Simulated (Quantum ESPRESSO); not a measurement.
## GeCl2 (invented, CdI2 type): deformation potentials from strained cells

What does a small strain do to the gap and valleys of GeCl2 (invented, CdI2 type)? The cell was relaxed beforehand at this level; its volume lies 15.0 % over that of the starting entry.

Main program and level: Quantum ESPRESSO 7.5; DFT PBEsol, scalar-relativistic, plane waves, GBRV ultrasoft pseudopotentials.

### 1. Set-up

Symmetry: P-3m1, No. 164, trigonal system. The conventional cell has a = 3.851 Å, b = 3.851 Å, c = 6.237 Å, α = 90.00°, β = 90.00°, γ = 120.00°. Nearest to Ge lie 6 Cl at 2.66 Å. Nearest to Cl lie 3 Ge at 2.66 Å. Farther neighbours and most contacts between anions are not listed.

### 2. Ground state

The self-consistent density of the unstrained cell, on which its band runs build.

File scf.in:

```
&CONTROL
  calculation = 'scf'
  prefix      = 'x'
  outdir      = './tmp'
  pseudo_dir  = './pseudo'
  tprnfor     = .true.
  tstress     = .true.
/
&SYSTEM
  ibrav       = 0
  nat         = 3
  ntyp        = 2
  ecutwfc     = 45.0
  ecutrho     = 270.0
  occupations = 'fixed'
  nbnd        = 16
/
&ELECTRONS
  conv_thr         = 1.0d-12
  mixing_beta      = 0.7
  electron_maxstep = 100
/
ATOMIC_SPECIES
 Ge     72.6300  Ge.upf
 Cl     35.4500  Cl.upf
CELL_PARAMETERS angstrom
     3.851353676    0.000000000    0.000000000
    -1.925676838    3.335370122    0.000000000
     0.000000000    0.000000000    6.236632778
ATOMIC_POSITIONS crystal
 Ge     0.000000000   0.000000000   0.000000000
 Cl     0.333333333   0.666666667   0.235286238
 Cl     0.666666667   0.333333333   0.764713762
K_POINTS automatic
 9 9 4 0 0 0
```

On the command line:

```sh
$ OMP_NUM_THREADS=1 mpirun -n 4 pw.x -nk 4 -in scf.in > scf.out
```

Log:

```text
Program PWSCF v.7.5

     This program is part of the open-source Quantum ESPRESSO suite
     for quantum simulation of materials; please cite
         "P. Giannozzi et al., J. Phys.:Condens. Matter 21 395502 (2009);
         "P. Giannozzi et al., J. Phys.:Condens. Matter 29 465901 (2017);
         "P. Giannozzi et al., J. Chem. Phys. 152 154105 (2020);
     in publications or presentations arising from this work. More details at

     Message from routine setup:
[...]
Computing stress (Cartesian axis) and pressure

     negative rho (up, down):  2.997E-02 0.000E+00
          total   stress  (Ry/bohr**3)                   (kbar)     P=       -0.41
  -0.00000298  -0.00000000   0.00000000           -0.44       -0.00        0.00
  -0.00000000  -0.00000298   0.00000000           -0.00       -0.44        0.00
   0.00000000   0.00000000  -0.00000247            0.00        0.00       -0.36

     Writing all to output data dir ./tmp/x.save/ :
     XML data file, charge density, pseudopotentials, collected wavefunctions

   JOB DONE.
[key lines of the parts left out:]
!    total energy              =    -279.76359986 Ry
convergence has been achieved in  12 iterations
```

Elapsed: 10 s, on 4 MPI ranks of Arm Neoverse V2, shared host; peak memory 0.1 GiB.

Numbers from this step:

```yaml
free_energy: -3806.3777 eV
energy_per_atom: -1268.7926 eV
volume_per_atom: 26.70 Å³
pressure: -0.04133 GPa
gap_on_the_ground_state_mesh: 2.342 eV
```

At this level the gap is 2.34 eV on the k-mesh of the self-consistent run, which can miss the band edges.

### 3. Curvature at the band edges

The curvature is taken from levels at small steps around each extremum, in 13 directions and at two step lengths.

File bands.in:

```
&CONTROL
  verbosity = 'high'
  calculation = 'bands'
  prefix      = 'x'
  outdir      = './tmp'
  pseudo_dir  = './pseudo'
/
&SYSTEM
  nbnd = 23
  ibrav       = 0
  nat         = 3
  ntyp        = 2
  ecutwfc     = 45.0
  ecutrho     = 270.0
  occupations = 'fixed'
/
&ELECTRONS
  diago_full_acc = .true.
  diago_thr_init = 1.0d-9
  conv_thr         = 1.0d-12
  mixing_beta      = 0.7
  electron_maxstep = 100
/
ATOMIC_SPECIES
 Ge     72.6300  Ge.upf
 Cl     35.4500  Cl.upf
CELL_PARAMETERS angstrom
     3.851353676    0.000000000    0.000000000
    -1.925676838    3.335370122    0.000000000
     0.000000000    0.000000000    6.236632778
ATOMIC_POSITIONS crystal
 Ge     0.000000000   0.000000000   0.000000000
 Cl     0.333333333   0.666666667   0.235286238
 Cl     0.666666667   0.333333333   0.764713762
K_POINTS crystal
 159
   0.000000000  0.000000000 -0.500000000 1
   0.024518479 -0.012259240 -0.500000000 1
   0.000000000  0.021233626 -0.500000000 1
   0.000000000  0.000000000 -0.460296363 1
   0.017337183  0.006345849 -0.500000000 1
   0.017337183 -0.023683032 -0.500000000 1
   0.017337183 -0.008668591 -0.471925289 1
   0.017337183 -0.008668591 -0.528074711 1
      [... 151 more points cut here ...]
```

On the command line:

```sh
$ OMP_NUM_THREADS=1 mpirun -n 4 pw.x -nk 4 -in bands.in > bands.out
```

Log:

```text
[banner, memory and clock lines left out]
Program PWSCF v.7.5

     Atomic positions and unit cell read from directory:
     ./tmp/x.save/

     Message from routine setup:
     using ibrav=0 with symmetry is DISCOURAGED, use correct ibrav instead

     G-vector sticks info

     bravais-lattice index     =            0
     lattice parameter (alat)  =       7.2780  a.u.
     unit-cell volume          =     540.6351 (a.u.)^3
     number of atoms/cell      =            3
     number of atomic types    =            2
     number of electrons       =        28.00
[...]
k = 0.0000 0.0245-0.3088 (  2786 PWs)   bands (ev):

[...]
6.7181  11.3239  11.5812  12.0081  12.0324  13.5209  14.3970

          k = 0.0000 0.0000-0.2843 (  2786 PWs)   bands (ev):

[...]
6.7134  11.2975  11.6150  12.0270  12.0270  13.5282  14.3977

     [... levels at further points cut ...]
          k = 0.1909 0.2532-0.0283 (  2749 PWs)   bands (ev):

   -21.0928 -21.0878 -21.0850 -21.0826 -21.0793 -11.8242 -11.2575  -4.1812
    -0.7439  -0.5522   0.3884   0.6511   1.1067   2.6592   6.4671   6.8055
     7.4230  10.4303  10.9592  11.8776  13.4001  14.1541  14.6245

     XML data file, pseudopotentials, collected wavefunctions
```

Elapsed: 24 s, on 4 MPI ranks; peak memory 0.09 GiB.

This step gave:

```yaml
gap: 2.342 eV
least_direct_gap_at_the_extrema: 2.724 eV
```

Principal masses from central differences at 0.008 and 0.03 1/Å; none where several bands meet, where no mass tensor could be fitted or where the gap at the point is too small for a parabola; 0.04 and 0.08 1/Å away from Γ, extrapolated to zero step, since the plane-wave count jumps with k; further search points (duplicates, points on the flank of a listed extremum, points without a mass tensor) are left out. Band extrema:

| band | point | k1 | k2 | k3 | valleys in the zone | degeneracy | E - E_VBM (eV) | direct gap there (eV) | m1 (m_e) | m2 (m_e) | m3 (m_e) | DOS mass of one valley (m_e) | conductivity mass (m_e) | non-parabolicity (1/eV) |
| --- | --- | --- | --- | --- | --- | --- | --- | --- | --- | --- | --- | --- | --- | --- |
| conduction | A | 0 | 0 | 0.5 | 1 | 1 | 2.342 | 2.724 | 0.345 | 0.345 | 2.62 | 0.678 | 0.486 | - |
| valence | H | 0.3333 | 0.3333 | 0.5 | 2 | 1 | 0 | 4.261 | 1.22 | 1.22 | 1.63 | 1.34 | 1.33 | - |

The refined gap is 2.342 eV, within a few meV of the value on the ground-state mesh.

### 4. Ground state of the strained cell: uniform, +1 %

Uniform scaling of the cell gives the volume potentials and the stiffness against it.

The cell differs from the one that the last finished run ended in (a 3.851 → 3.890 Å, b 3.851 → 3.890 Å, c 6.237 → 6.299 Å).

File relax.in:

```
&CONTROL
  calculation   = 'relax'
  prefix        = 'x'
  outdir        = './tmp'
  pseudo_dir    = './pseudo'
  tprnfor       = .true.
  tstress       = .true.
  forc_conv_thr = 1.5d-04
  etot_conv_thr = 1.0d-06
  nstep         = 40
/
&SYSTEM
  ibrav       = 0
  nat         = 3
  ntyp        = 2
  ecutwfc     = 45.0
  ecutrho     = 270.0
  occupations = 'fixed'
  nbnd        = 16
/
&ELECTRONS
  conv_thr         = 1.0d-10
  mixing_beta      = 0.7
  electron_maxstep = 100
/
&IONS
/
ATOMIC_SPECIES
 Ge     72.6300  Ge.upf
 Cl     35.4500  Cl.upf
CELL_PARAMETERS angstrom
     3.889867213    0.000000000    0.000000000
    -1.944933606    3.368723823    0.000000000
     0.000000000    0.000000000    6.298999106
ATOMIC_POSITIONS crystal
 Ge     0.000000000   0.000000000   0.000000000
 Cl     0.333333333   0.666666667   0.235286238
 Cl     0.666666667   0.333333333   0.764713762
K_POINTS automatic
 6 6 4 0 0 0
```

On the command line:

```sh
$ OMP_NUM_THREADS=1 mpirun -n 4 pw.x -nk 4 -in relax.in > relax.out
```

Log:

```text
[banner, memory and clock lines left out]
Program PWSCF v.7.5

     Message from routine setup:
     using ibrav=0 with symmetry is DISCOURAGED, use correct ibrav instead

     G-vector sticks info

     bravais-lattice index     =            0
     lattice parameter (alat)  =       7.3508  a.u.
     unit-cell volume          =     557.0168 (a.u.)^3
     number of atoms/cell      =            3
     number of atomic types    =            2
     number of electrons       =        28.00
[...]
bfgs converged in   7 scf cycles and   6 bfgs steps
     (criteria: energy <  1.0E-06 Ry, force <  1.5E-04 Ry/Bohr)

     End of BFGS Geometry Optimization

     Final energy             =    -279.7633742556 Ry

     File ./tmp/x.bfgs deleted, as requested
Begin final coordinates

ATOMIC_POSITIONS (crystal)
[...]
Cl               0.3333333330        0.6666666670        0.2297195630
Cl               0.6666666670        0.3333333330        0.7702804370
End final coordinates

     XML data file, charge density, pseudopotentials, collected wavefunctions
[key lines of the parts left out:]
!    total energy              =    -279.76337426 Ry
convergence has been achieved in   7 iterations
```

The job ended after 32 s (4 MPI ranks; peak memory 0.15 GiB).

Relaxation path:

| step | energy less that of the first step (eV) | largest force (eV/Å) |
| --- | --- | --- |
| 1 | 0.0000 | 0.1697 |
| 2 | -0.0011 | 0.1530 |
| 3 | -0.0022 | 0.1346 |
| 4 | -0.0036 | 0.1069 |
| 5 | -0.0051 | 0.0650 |
| 6 | -0.0060 | 0.0017 |
| 7 | -0.0060 | 0.0001 |

The atoms that moved most (Å):

| atom | dx | dy | dz | length |
| --- | --- | --- | --- | --- |
| Cl2 | 0.000 | 0.000 | -0.035 | 0.035 |
| Cl3 | 0.000 | 0.000 | 0.035 | 0.035 |

Final coordinates:

```xyz
3
Lattice="3.8899 0.0000 0.0000 -1.9449 3.3687 0.0000 0.0000 0.0000 6.2990" Properties=species:S:1:pos:R:3 pbc="T T T"
Ge    0.0000    0.0000    0.0000
Cl    0.0000    2.2458    1.4470
Cl    1.9449    1.1229    4.8520
```

The relaxation ends 2.0 meV an atom lower, with a largest force of 6.3e-5 eV/Å.

### 5. Strained cell: uniform, +1 %

The levels at the band extrema in this cell.

File bands.in:

```
&CONTROL
  verbosity = 'high'
  calculation   = 'bands'
  prefix        = 'x'
  outdir        = './tmp'
  pseudo_dir    = './pseudo'
/
&SYSTEM
  nbnd = 20
  ibrav       = 0
  nat         = 3
  ntyp        = 2
  ecutwfc     = 45.0
  ecutrho     = 270.0
  occupations = 'fixed'
/
&ELECTRONS
  diago_full_acc = .true.
  diago_thr_init = 1.0d-9
  conv_thr         = 1.0d-10
  mixing_beta      = 0.7
  electron_maxstep = 100
/
ATOMIC_SPECIES
 Ge     72.6300  Ge.upf
 Cl     35.4500  Cl.upf
CELL_PARAMETERS angstrom
     3.889867213    0.000000000    0.000000000
    -1.944933606    3.368723823    0.000000000
     0.000000000    0.000000000    6.298999106
ATOMIC_POSITIONS crystal
 Ge     0.000000000   0.000000000   0.000000000
 Cl     0.333333333   0.666666667   0.229719563
 Cl     0.666666667   0.333333333   0.770280437
K_POINTS crystal
 2
   0.000000000  0.000000000  0.500000000 1
   0.333333333  0.333333333  0.500000000 1
```

On the command line:

```sh
$ OMP_NUM_THREADS=1 mpirun -n 4 pw.x -nk 4 -in bands.in > bands.out
```

Log:

```text
[banner, memory and clock lines left out]
Program PWSCF v.7.5

     Atomic positions and unit cell read from directory:
     ./tmp/x.save/

     Message from routine setup:
     using ibrav=0 with symmetry is DISCOURAGED, use correct ibrav instead

     Message from routine divide_et_impera:
     suboptimal parallelization: some nodes have no k-points

     G-vector sticks info

     bravais-lattice index     =            0
     lattice parameter (alat)  =       7.3508  a.u.
     unit-cell volume          =     557.0168 (a.u.)^3
     number of atoms/cell      =            3
[...]
Computing kpt #:     1  of     1 on this pool

     ethr =  1.00E-09,  avg # of iterations = 29.5

     End of band structure calculation

          k = 0.0000 0.0000 0.3088 (  2834 PWs)   bands (ev):

   -21.3955 -21.3950 -21.3950 -21.3888 -21.3888 -12.3448 -11.6915  -3.9327
     0.2792   0.4519   0.4519   0.5728   0.5728   2.0591   4.8363   6.3657
     6.3657  10.8418  11.4128  11.7033

          k = 0.3333 0.5774 0.3088 (  2862 PWs)   bands (ev):

   -21.3990 -21.3990 -21.3910 -21.3864 -21.3864 -11.5404 -11.5404  -4.9178
    -1.4985  -1.4985  -0.9754   0.6981   0.6981   2.5473   6.8994   6.8994
     7.4419  11.4674  11.6505  11.6505

     XML data file, pseudopotentials, collected wavefunctions
```

It took 1.5 s on 4 MPI ranks; peak memory 0.15 GiB.

From the highest filled level of the list; bands 1 to 14 are filled. Levels at the listed points:

| k1 | k2 | k3 | band 12 (eV) | band 13 (eV) | band 14 (eV) | band 15 (eV) | band 16 (eV) | band 17 (eV) |
| --- | --- | --- | --- | --- | --- | --- | --- | --- |
| 0 | 0 | 0.5 | -1.974 | -1.974 | -0.4882 | 2.289 | 3.818 | 3.818 |
| 0.3333 | 0.3333 | 0.5 | -1.849 | -1.849 | 0 | 4.352 | 4.352 | 4.895 |

### 6. Ground state of the strained cell: uniform, -1 %

The opposite sign, so that central differences cancel the even orders.

The cell differs from the one that the last finished run ended in (a 3.890 → 3.813 Å, b 3.890 → 3.813 Å, c 6.299 → 6.174 Å).

relax.in: that of step 4 with these lines changed.

```diff
@@ -31,5 +31,5 @@
 CELL_PARAMETERS angstrom
-     3.889867213    0.000000000    0.000000000
-    -1.944933606    3.368723823    0.000000000
-     0.000000000    0.000000000    6.298999106
+     3.812840139    0.000000000    0.000000000
+    -1.906420070    3.302016421    0.000000000
+     0.000000000    0.000000000    6.174266450
 ATOMIC_POSITIONS crystal
```

On the command line:

```sh
$ OMP_NUM_THREADS=1 mpirun -n 4 pw.x -nk 4 -in relax.in > relax.out
```

Log:

```text
[banner, memory and clock lines left out]
Program PWSCF v.7.5

     Message from routine setup:
     using ibrav=0 with symmetry is DISCOURAGED, use correct ibrav instead

     G-vector sticks info

     bravais-lattice index     =            0
     lattice parameter (alat)  =       7.2052  a.u.
     unit-cell volume          =     524.5777 (a.u.)^3
     number of atoms/cell      =            3
     number of atomic types    =            2
     number of electrons       =        28.00
[...]
bfgs converged in   7 scf cycles and   6 bfgs steps
     (criteria: energy <  1.0E-06 Ry, force <  1.5E-04 Ry/Bohr)

     End of BFGS Geometry Optimization

     Final energy             =    -279.7633322796 Ry

     File ./tmp/x.bfgs deleted, as requested
Begin final coordinates

ATOMIC_POSITIONS (crystal)
[...]
Cl               0.3333333330        0.6666666670        0.2409243732
Cl               0.6666666670        0.3333333330        0.7590756268
End final coordinates

     XML data file, charge density, pseudopotentials, collected wavefunctions
[key lines of the parts left out:]
!    total energy              =    -279.76333228 Ry
convergence has been achieved in   6 iterations
```

Elapsed: 30 s, on 4 MPI ranks; peak memory 0.15 GiB; 2 min of CPU time.

The steps of the relaxation:

| step | energy less that of the first step (eV) | largest force (eV/Å) |
| --- | --- | --- |
| 1 | 0.0000 | 0.1867 |
| 2 | -0.0014 | 0.1657 |
| 3 | -0.0027 | 0.1429 |
| 4 | -0.0043 | 0.1088 |
| 5 | -0.0058 | 0.0578 |
| 6 | -0.0065 | 0.0006 |
| 7 | -0.0065 | 0.0000 |

The atoms that moved most (Å):

| atom | dx | dy | dz | length |
| --- | --- | --- | --- | --- |
| Cl2 | 0.000 | 0.000 | 0.035 | 0.035 |
| Cl3 | 0.000 | 0.000 | -0.035 | 0.035 |

The relaxed structure:

```cif
data_structure
_symmetry_space_group_name_H-M 'P 1'
_symmetry_Int_Tables_number 1
_cell_length_a 3.8128
_cell_length_b 3.8128
_cell_length_c 6.1743
_cell_angle_alpha 90.000
_cell_angle_beta 90.000
_cell_angle_gamma 120.000
_cell_volume 77.73
loop_
_atom_site_label
_atom_site_type_symbol
_atom_site_fract_x
_atom_site_fract_y
_atom_site_fract_z
_atom_site_occupancy
Ge1 Ge 0.00000 0.00000 0.00000 1
Cl2 Cl 0.33333 0.66667 0.24092 1
Cl3 Cl 0.66667 0.33333 0.75908 1
```

The relaxation ends 2.2 meV an atom lower, with a largest force of 1.4e-5 eV/Å.

### 7. Strained cell: uniform, -1 %

bands.in: that of step 5 with these lines changed.

```diff
@@ -27,9 +27,9 @@
 CELL_PARAMETERS angstrom
-     3.889867213    0.000000000    0.000000000
-    -1.944933606    3.368723823    0.000000000
-     0.000000000    0.000000000    6.298999106
+     3.812840139    0.000000000    0.000000000
+    -1.906420070    3.302016421    0.000000000
+     0.000000000    0.000000000    6.174266450
 ATOMIC_POSITIONS crystal
  Ge     0.000000000   0.000000000   0.000000000
- Cl     0.333333333   0.666666667   0.229719563
- Cl     0.666666667   0.333333333   0.770280437
+ Cl     0.333333333   0.666666667   0.240924373
+ Cl     0.666666667   0.333333333   0.759075627
 K_POINTS crystal
```

On the command line:

```sh
$ OMP_NUM_THREADS=1 mpirun -n 4 pw.x -nk 4 -in bands.in > bands.out
```

Log:

```text
[banner, memory and clock lines left out]
Program PWSCF v.7.5

     Atomic positions and unit cell read from directory:
     ./tmp/x.save/

     Message from routine setup:
     using ibrav=0 with symmetry is DISCOURAGED, use correct ibrav instead

     Message from routine divide_et_impera:
     suboptimal parallelization: some nodes have no k-points

     G-vector sticks info

     bravais-lattice index     =            0
     lattice parameter (alat)  =       7.2052  a.u.
     unit-cell volume          =     524.5777 (a.u.)^3
     number of atoms/cell      =            3
[...]
Computing kpt #:     1  of     1 on this pool

     ethr =  1.00E-09,  avg # of iterations = 32.0

     End of band structure calculation

          k = 0.0000 0.0000 0.3088 (  2652 PWs)   bands (ev):

   -20.7729 -20.7729 -20.7701 -20.7658 -20.7658 -11.8624 -11.2575  -3.4743
     0.5882   1.0720   1.0720   1.2176   1.2176   2.8866   5.5553   7.0746
     7.0746  11.7374  11.8821  12.3557

          k = 0.3333 0.5774 0.3088 (  2652 PWs)   bands (ev):

   -20.7763 -20.7763 -20.7646 -20.7642 -20.7642 -11.0143 -11.0143  -4.3433
    -1.0487  -1.0487  -0.5667   1.2133   1.2133   3.1547   7.3142   7.3142
     8.1426  12.0101  12.4325  12.4325

     XML data file, pseudopotentials, collected wavefunctions
```

Wall time 1.4 s (4 MPI ranks); peak memory 0.15 GiB.

From the highest filled level of the list; bands 1 to 14 are filled. Levels at the listed points:

| k1 | k2 | k3 | band 12 (eV) | band 13 (eV) | band 14 (eV) | band 15 (eV) | band 16 (eV) | band 17 (eV) |
| --- | --- | --- | --- | --- | --- | --- | --- | --- |
| 0 | 0 | 0.5 | -1.937 | -1.937 | -0.2681 | 2.401 | 3.92 | 3.92 |
| 0.3333 | 0.3333 | 0.5 | -1.942 | -1.942 | 0 | 4.16 | 4.16 | 4.988 |

(Continued in part 2 of 3.)

[Launcher and loader lines and one remark on files are left out of these logs.]

[Logs are printed without paths, hosts, clocks, repeated set-up lines and the standing remarks that a program may print on its own settings, such as how far it seeks lower states.]

[Hosts, paths, dates, database ids (printed as entryN), source tags and the programs' standing remarks are cut or masked in the printed files.]
